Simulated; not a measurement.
## C3N4 (graphitic carbon nitride, triazine, flat): the gap up the ladder of methods

Which level of theory is worth its cost for the gap of C3N4 (graphitic carbon nitride, triazine, flat)?

Program: an electronic-structure code. Level of theory: density functionals, hybrids and G0W0, plane waves, PAW. Results are calculated unless marked as measured.

## Step 1: Set-up

The cell holds 7 atoms: 3 C and 4 N. Cell: a = 4.782 Å, b = 4.782 Å, c = 23.200 Å, α = 90.0°, β = 90.0°, γ = 120.0°. Vacuum lies along c.

Coordinates:

```
C N
1.0
     4.78167    0.00000    0.00000
    -2.39083    4.14105    0.00000
     0.00000    0.00000   23.20000
C N
3 4
Cartesian
  -1.1242 3.4920 11.6000
  2.3908 1.2981 11.6000
  1.1242 3.4920 11.6000
  1.2203 0.6758 11.6000
  0.0000 2.7894 11.6000
  3.5614 0.6758 11.6000
  2.3908 2.7607 11.6000
```

The structure was relaxed with PBE. The runs that relaxed it are not among those shown. The Coulomb interaction is cut off across the vacuum.

## Step 2: PBE on the 6×6×1 mesh

The cheap functional maps the bands first; the places of the edges decide which points the dearer methods must see.

This step: DFT, PBE, plane waves, PAW; PAW set soft_1.

Contents of input.yaml:

```yaml
crystal:
  lattice:
    - [4.7816677628, 0.0, 0.0]
    - [-2.3908338814, 4.141045755, 0.0]
    - [0.0, 0.0, 23.2]
  atoms:
    - { symbol: C, position: [0.1865246384, 0.8432623192, 0.5] }
    - { symbol: C, position: [0.6567376808, 0.3134753616, 0.5] }
    - { symbol: C, position: [0.6567376808, 0.8432623192, 0.5] }
    - { symbol: "N", position: [0.3368037031, 0.1631962969, 0.5] }
    - { symbol: "N", position: [0.3368037031, 0.6736074062, 0.5] }
    - { symbol: "N", position: [0.8263925938, 0.1631962969, 0.5] }
    - { symbol: "N", position: [0.8333333333, 0.6666666667, 0.5] }
  periodic: [true, true, false]
kpoints:
  mp_grid: { grid: [6, 6, 1] }
  band_path:
    path:
      - [0, 0, 0]
      - [0.5, 0, 0]
      - [0.3333333333333, 0.3333333333333, 0]
      - [0, 0, 0]
    npoints: 10
hamiltonian:
  xc: pbe
  pseudopotentials: { kind: paw, paw: { folder: soft_1 } }
scf:
  occupations: { method: fermi_dirac, width: 0.02 }
  n_extra_bands: 6
output:
  eigenvalues: true
  forces: true
  stress: true
  write_density: true
  write_potential: true
  elf: true
  volumetric_format: npy
```

The run is started by

```
dft run input.yaml --threads 4 --pin off --max-ram 17510MiB --backend cpu --events-out ev --progress --plain --runs-dir out
```

Numbers of over 12 decimals in the logs are rounded to 6 here.

What it wrote:

```text
scf.n_extra_bands = 6 over 16 filled bands (N_el = 32.0): the run solves 22 bands
Engine: dft, aarch64-unknown-linux-gnu
Pseudopotentials: kind: paw
Pseudopotential: C, paw, valence charge 4, recommended cutoff 420 eV (normal), soft_1/C.paw
Pseudopotential: N, paw, valence charge 5, recommended cutoff 420 eV (normal), soft_1/N.paw
Functional definition: PBE
  parameter kappa = 0.804
  parameter beta = 0.066725
  exchange = pbe_x(kappa = kappa, mu = beta*pi^2/3)
  correlation = pbe_c(beta = beta)
Crystal: 7 atoms, lattice volume = 459.386 Å³
Basis set: ecut = 420 eV, 8879 PW (Γ), exchange–correlation on 64×64×320 points (8 copies of the dense FFT grid, shifted against one another)
Bands: 22, of which v1, the nominal top of the filled ones, is band 16 counted from 1 (15 counted from 0)
Symmetry: 12 space group operations
Space group: P-6m2 (ITA 187), of the structure as read, at distance tolerance 7.7e-5 Å
k-points: 7 of 36 (time reversal used)
Non-local potential: C, projectors of the file, l = 0: 2, l = 1: 2, l = 2: 1
Non-local potential: N, projectors of the file, l = 0: 2, l = 1: 2, l = 2: 1
PAW form: soft (Blöchl's): semilocal exchange-correlation on the pseudo side does not see the compensation charge
PAW one-centre angular grid: C, 110 points (default); XC on 64 Gauss nodes
PAW one-centre angular grid: N, 110 points (default); XC on 64 Gauss nodes
Initial density: superposition of atomic densities (neutral atoms: chi_scale 0, normalization atom)
Initial wavefunctions: pseudopotential atomic-orbital guess
Functional: x = pbe(κ = 0.804, μ = 0.219515), c = pbe(β = 0.066725)
SCF iter   1: F=—  HF=-2290.585877 eV  |F-HF|=—  |Δ(HF+E_count)|=         —  Δρ=5.71e-2  dr2=1.31e1  ethr=3.10e-3  ⟨swp⟩=11.4  Hψ=1163  notcnv=0
preconditioner: auto → Resta (q_TF=auto, 1.750 Å⁻¹)  ε∞=1.4  [insulator: Δε(μ)=3.847 eV  Ē_g=16.155 eV  σ=0.020 eV  W_gap=1.00  n_scr=54 (ndim 8)  ℏωp=9.8 eV  f_vac=0.810  D(μ)=0.00/eV (n_scr^D=0)  ε∞_Penn≈1.4  vacuum switching on, ρ_ref=1.9e-2 e/Å³]
SCF iter   2: F=—  HF=-2287.006068 eV  |F-HF|=—  |Δ(HF+E_count)|=    3.58e0  Δρ=3.14e-2  dr2=2.94e0  ethr=3.10e-3  ⟨swp⟩=4.6  Hψ=484  notcnv=0  defer=10
SCF iter   3: F=—  HF=-2286.360609 eV  |F-HF|=—  |Δ(HF+E_count)|=   6.45e-1  Δρ=1.17e-2  dr2=4.36e-1  ethr=3.10e-3  ⟨swp⟩=2.4  Hψ=355  notcnv=0  defer=13
SCF iter   4: F=—  HF=-2286.278214 eV  |F-HF|=—  |Δ(HF+E_count)|=   8.24e-2  Δρ=5.54e-3  dr2=9.00e-2  ethr=1.36e-3  ⟨swp⟩=2.9  Hψ=343  notcnv=0  defer=13
SCF iter   5: F=—  HF=-2286.259601 eV  |F-HF|=—  |Δ(HF+E_count)|=   1.86e-2  Δρ=1.55e-3  dr2=3.54e-3  ethr=2.81e-4  ⟨swp⟩=2.9  Hψ=293  notcnv=0  defer=13
SCF iter   6: F=—  HF=-2286.260133 eV  |F-HF|=—  |Δ(HF+E_count)|=   5.32e-4  Δρ=3.04e-4  dr2=2.05e-4  ethr=1.11e-5  ⟨swp⟩=3.1  Hψ=276  notcnv=0  defer=13
SCF iter   7: F=—  HF=-2286.260202 eV  |F-HF|=—  |Δ(HF+E_count)|=   6.84e-5  Δρ=4.64e-5  dr2=5.28e-6  ethr=6.39e-7  ⟨swp⟩=2.0  Hψ=253  notcnv=0  defer=13
SCF iter   8: F=—  HF=-2286.260259 eV  |F-HF|=—  |Δ(HF+E_count)|=   5.69e-5  Δρ=1.36e-5  dr2=3.77e-7  ethr=1.65e-8  ⟨swp⟩=3.0  Hψ=303  notcnv=0  defer=13
SCF iter   9: F=-2286.260259 eV  HF=-2286.260259 eV  |F-HF|=7.45e-9  |Δ(HF+E_count)|=   9.05e-8  Δρ=2.66e-6  dr2=1.84e-8  ethr=3.13e-10  ⟨swp⟩=25.1  Hψ=1940  notcnv=0
SCF 1 converged in 9 iterations: F = -2286.260259 eV  dr2 = 1.84e-8
[...]
NSCF: frozen V_eff on 31 k-points
WARN: The output density's exchange-correlation potential varies sharply where the density is thin. Do not read a vacuum level from v_tot or v_xc, or from such a field of the output density. On a cell that repeats whose density bears no net charge and no dipole along the vacuum's axis use v_es (v_loc + v_h of the components); under efield.dipole_correction with no amplitude use v_es + v_field, which holds any externa [...]
SCF converged after 9 iterations
Free energy (F): -2286.260259 eV
Harris-Foulkes:  -2286.260259 eV  (|F-HF|=7.45e-9)
Internal energy: -2286.260259 eV  (E = F + TS)
E sigma→0 (E₀):  -2286.260259 eV
Fermi energy:    -3.696714 eV
--- Per-component energies (eV) ---
  E_band       = -456.150826
  E_kinetic    = 780.589381
  E_local      = -25813.604832  (includes V_loc(G=0)·N_el)
  E_nonlocal   = 210.215966
  E_hartree    = 12469.955679
  E_xc         = -373.411587
  E_vxc        = -467.715226  (∫ρ·V_xc dr)
  E_paw        = -813.224226  (= ΣΔE_a)
  E_vpaw       = -105.548289  (= ΣTr[D̂ρ^β])
  E_aug_tail   = 0.003837  (compensation charges beyond the density's cutoff)
  E_ewald      = 11253.215524
  E_smearing   = -0.000000  (= −TS)
  E_closure    = 0.000000  (closes the sum)
  Σ components = -2286.260259   (vs F -2286.260259, Δ=0.00e0)
--- Forces (eV/Å), atoms counted from 1 ---
  atom   1  C      0.00028245     0.00016307     0.00000000
  atom   2  C     -0.00000000    -0.00032614     0.00000000
  atom   3  C     -0.00028245     0.00016307     0.00000000
  atom   4  N      0.00034800    -0.00020092     0.00000000
  atom   5  N     -0.00000000     0.00040184     0.00000000
  atom   6  N     -0.00034800    -0.00020092     0.00000000
  atom   7  N      0.00000000     0.00000000     0.00000000
  max |Σ_I F_I| component: 6.66e-16 eV/Å
--- 2D stress c σ (N/m, compression-positive) ---
        0.003068       0.000000       0.000000
        0.000000       0.003068       0.000000
        0.000000       0.000000       0.000000
  P = ½ c Tr σ = 0.0031 N/m
--- Band table (eV; the first three rows and the last of 7) ---
  k-point 0: bands = [... 12 lower, -8.1519, -7.1654, -4.5162, -4.5162, -2.8775, -2.8775, -0.9303 (-0.9306°), -0.2100 (-0.2248°), ... 2 higher]
  k-point 1: bands = [... 12 lower, -8.2134, -6.8902, -5.0596, -4.6234, -2.6931, -2.3840, -0.6878 (-0.6882°), 0.0332 (0.0184°), ... 2 higher]
  k-point 2: bands = [... 12 lower, -8.3288, -6.7324, -6.3940, -4.8442, -2.3145, -1.3321, 0.0148 (0.0145°), 0.7570 (0.7429°), ... 2 higher]
  k-point 6: bands = [... 12 lower, -7.9724, -7.9236, -6.2084, -5.5848, -2.4982, 0.0333, 1.6237 (1.6237°), 1.7953 (1.7951°), ... 2 higher]
  ° read free of the cell's end (the report's vacuum.weakly_bound_levels)
```

Elapsed: 6 s, on 4 threads of Arm Neoverse V1, shared host; peak memory 0.66 GiB.

The column dr2 measures how far the density is from self-consistency, as an energy; F and HF (Harris–Foulkes) agree once it is small.

This step gave:

- filled bands: 16
- gap: 1.639 eV
- valence top at: Γ
- conduction bottom at: Γ
- least direct gap: 1.639 eV
- cell height: 23.20 Å
- thickness between outer atoms: 0 Å
- ionisation potential (top face): 4.516 eV
- electron affinity (top face): 2.877 eV

The gap is direct, at Γ.

## Step 3: r2SCAN on the 6×6×1 mesh

r2SCAN sits between gradient functionals and hybrids in what it does to gaps, at little more than semilocal cost.

This step: DFT, r2SCAN, plane waves, PAW; PAW set soft_1.

Changes to input.yaml since step 2:

```diff
@@ -17,13 +17,9 @@
   band_path:
-    path:
-      - [0, 0, 0]
-      - [0.5, 0, 0]
-      - [0.3333333333333, 0.3333333333333, 0]
-      - [0, 0, 0]
-    npoints: 10
+    path: [[0.0, 0.0, 0.0], [0.5, 0.0, 0.0], [0.3333333333, 0.3333333333, 0.0]]
+    npoints: 1
 hamiltonian:
-  xc: pbe
+  xc: r2scan
   pseudopotentials: { kind: paw, paw: { folder: soft_1 } }
 scf:
-  occupations: { method: fermi_dirac, width: 0.02 }
+  occupations: { method: fixed }
   n_extra_bands: 6
@@ -33,5 +29 @@
   stress: true
-  write_density: true
-  write_potential: true
-  elf: true
-  volumetric_format: npy
```

What it wrote:

```text
[...]
Crystal: 7 atoms, lattice volume = 459.386 Å³
Basis set: ecut = 500 eV, 11587 PW (Γ), exchange–correlation on 144×144×720 points (64 copies of the dense FFT grid, shifted against one another)
Bands: 22, of which v1, the nominal top of the filled ones, is band 16 counted from 1 (15 counted from 0)
Symmetry: 12 space group operations
[...]
k-points: 7 of 36 (time reversal used)
[...]
SCF iter   1: F=—  HF=-2295.023621 eV  |F-HF|=—  |Δ(HF+E_count)|=         —  Δρ=5.55e-2  dr2=1.23e1  dr2_τ=2.07e0  ethr=3.10e-3  ⟨swp⟩=7.0  Hψ=922  notcnv=0  defer=28
[...]
SCF iter   9: F=-2291.624943 eV  HF=-2291.624943 eV  |F-HF|=7.79e-10  |Δ(HF+E_count)|=   1.91e-8  Δρ=6.04e-7  dr2=1.72e-9  dr2_τ=1.12e-10  ethr=5.80e-11  ⟨swp⟩=5.4  Hψ=691  notcnv=0
SCF 1 converged in 9 iterations: F = -2291.624943 eV  dr2 = 1.72e-9
[...]
NSCF: frozen V_eff on 3 k-points
[...]
atom   5  N     -0.00000000     0.31891337     0.00000000
  atom   6  N     -0.27618708    -0.15945669     0.00000000
  atom   7  N      0.00000000     0.00000000     0.00000000
  max |Σ_I F_I| component: 3.52e-16 eV/Å
--- 2D stress c σ (N/m, compression-positive) ---
       -2.137321      -0.000000       0.000000
       -0.000000      -2.137321       0.000000
        0.000000       0.000000       0.000000
  P = ½ c Tr σ = -2.1373 N/m
--- Band table (eV; the first three rows and the last of 7) ---
  k-point 0: bands = [... 12 lower, -8.4109, -7.4918, -4.8275, -4.8275, -2.7746, -2.7746, -0.5561 (-0.5575°), 0.0667 (-0.0100°), ... 2 higher]
  k-point 1: bands = [... 12 lower, -8.4743, -7.1772, -5.3924, -4.9431, -2.5799, -2.2534, -0.3094 (-0.3108°), 0.3105 (0.2337°), ... 2 higher]
  k-point 2: bands = [... 12 lower, -8.5932, -6.9999, -6.7811, -5.1797, -2.1791, -1.1405, 0.4020 (0.4007°), 1.0386 (0.9636°), ... 2 higher]
  k-point 6: bands = [... 12 lower, -8.4623, -8.3473, -6.4467, -5.9441, -2.3625, 0.3071, 2.0470 (2.0467°), 2.2196 (2.2190°), ... 2 higher]
  ° read free of the cell's end (the report's vacuum.weakly_bound_levels)
[key lines of the parts left out:]
SCF converged after 9 iterations
Free energy (F): -2291.624943 eV
Fermi energy:    -4.827503 eV
```

Run time: 9.1 s. Hardware: 4 threads; peak memory 1.4 GiB.

This step gave:

```yaml
gap: 2.053 eV
valence_top_at: Γ
conduction_bottom_at: Γ
least_direct_gap: 2.053 eV
cell_height: 23.20 Å
thickness_between_outer_atoms: 0 Å
ionisation_potential_top_face: 4.827 eV
electron_affinity_top_face: 2.775 eV
```

The gap stands +0.41 eV against PBE.

## Step 4: HSE06 on the 3×3×1 mesh

HSE06 mixes in a quarter of exact exchange at short range. Exchange couples all pairs of k points, which makes a full band path dear, so levels are read on the mesh and at chosen points.

This step: DFT, HSE06, plane waves, PAW; PAW set soft_1.

Changes to input.yaml since step 3:

```diff
@@ -15,3 +15,3 @@
 kpoints:
-  mp_grid: { grid: [6, 6, 1] }
+  mp_grid: { grid: [3, 3, 1] }
   band_path:
@@ -20,3 +20,3 @@
 hamiltonian:
-  xc: r2scan
+  xc: hse06
   pseudopotentials: { kind: paw, paw: { folder: soft_1 } }
@@ -25,5 +25,8 @@
   n_extra_bands: 6
+  convergence: { dr2_threshold: 1.0e-10 }
 output:
   eigenvalues: true
-  forces: true
-  stress: true
+  write_density: true
+  write_potential: true
+  elf: true
+  volumetric_format: npy
```

What it wrote:

```text
[...]
davidson cushion auto → on  (no smearing: the cushion is to keep the highest requested band from converging to the state above it; pin scf.eigensolver.cushion to override)
Crystal: 7 atoms, lattice volume = 459.386 Å³
Basis set: ecut = 420 eV, 8879 PW (Γ)
Bands: 22, of which v1, the nominal top of the filled ones, is band 16 counted from 1 (15 counted from 0)
Symmetry: 12 space group operations
[...]
k-points: 3 of 9 (time reversal used)
[...]
Internal energy: -2285.567537 eV  (E = F + TS)
E sigma→0 (E₀):  -2285.567537 eV
Fermi energy:    -5.685146 eV
[...]
--- Band table (eV) ---
  k-point 0: bands = [... 12 lower, -8.9692, -8.1048, -5.6851, -5.6851, -2.4458, -2.4458, -0.7266, -0.1111, ... 2 higher]
  k-point 1: bands = [... 12 lower, -9.1569, -7.7066, -7.4968, -6.0463, -1.8044, -0.7484, 0.2316, 0.8622, ... 2 higher]
  k-point 2: bands = [... 12 lower, -9.4366, -9.3530, -6.8870, -6.8304, -2.0106, 0.8040, 1.9012, 2.0504, ... 2 higher]
  the weakly bound empty levels are not read free of the cell's end (exact_exchange)
[key lines of the parts left out:]
Free energy (F): -2285.567537 eV
```

Elapsed: 42 s, on 4 threads; peak memory 0.85 GiB; 2.3 min of CPU time.

Numbers from this step:

```yaml
gap: 3.239 eV
valence_top_at: Γ
conduction_bottom_at: Γ
least_direct_gap: 3.239 eV
ionisation_potential_top_face: 5.685 eV
electron_affinity_top_face: 2.446 eV
```

The gap stands +1.60 eV against PBE.

## Step 5: PBE0 on the 3×3×1 mesh

PBE0 keeps its quarter of exact exchange at all distances, which suits crystals with ε∞ near 4 best.

This step: DFT, PBE0, plane waves, PAW; PAW set soft_1.

Changes to input.yaml since step 4:

```diff
@@ -20,3 +20,3 @@
 hamiltonian:
-  xc: hse06
+  xc: pbe0
   pseudopotentials: { kind: paw, paw: { folder: soft_1 } }
@@ -25,8 +25,3 @@
   n_extra_bands: 6
-  convergence: { dr2_threshold: 1.0e-10 }
 output:
   eigenvalues: true
-  write_density: true
-  write_potential: true
-  elf: true
-  volumetric_format: npy
```

What it wrote:

```text
[...]
Crystal: 7 atoms, lattice volume = 459.386 Å³
Basis set: ecut = 420 eV, 8879 PW (Γ)
Bands: 22, of which v1, the nominal top of the filled ones, is band 16 counted from 1 (15 counted from 0)
Symmetry: 12 space group operations
[...]
k-points: 3 of 9 (time reversal used)
[...]
Internal energy: -2285.979479 eV  (E = F + TS)
E sigma→0 (E₀):  -2285.979479 eV
Fermi energy:    -6.085619 eV
[...]
--- Band table (eV) ---
  k-point 0: bands = [... 12 lower, -9.3663, -8.4978, -6.0856, -6.0856, -2.0772, -2.0772, -0.4643, 0.0285, ... 2 higher]
  k-point 1: bands = [... 12 lower, -9.5589, -8.1166, -7.8842, -6.4488, -1.4316, -0.3662, 0.4970, 1.0030, ... 2 higher]
  k-point 2: bands = [... 12 lower, -9.8497, -9.7691, -7.2621, -7.2387, -1.6470, 1.2029, 2.1957, 2.3297, ... 2 higher]
  the weakly bound empty levels are not read free of the cell's end (exact_exchange)
[key lines of the parts left out:]
Free energy (F): -2285.979479 eV
```

Run time: 39 s. Hardware: 4 threads; peak memory 0.87 GiB.

Numbers from this step:

```yaml
gap: 4.008 eV
valence_top_at: Γ
conduction_bottom_at: Γ
least_direct_gap: 4.008 eV
ionisation_potential_top_face: 6.086 eV
electron_affinity_top_face: 2.077 eV
```

The gap stands +2.37 eV against PBE.

(Continued in part 2 of 2.)

[Paths, hosts, dates, memory and timing lines, banners, echoed tables and standing remarks are left out of the program output.]

[Logs are printed without paths, hosts, clocks, repeated set-up lines and the standing remarks that a program may print on its own settings, such as how far it seeks lower states.]

[Runs of the session that timed out or met a known fault of the program may be left out.]

[Cells called generated may have been cut or substituted from an entry of the Crystallography Open Database or the Materials Project.]

[Hosts, paths, dates, database ids (printed as entryN), source tags and the programs' standing remarks are cut or masked in the printed files.]
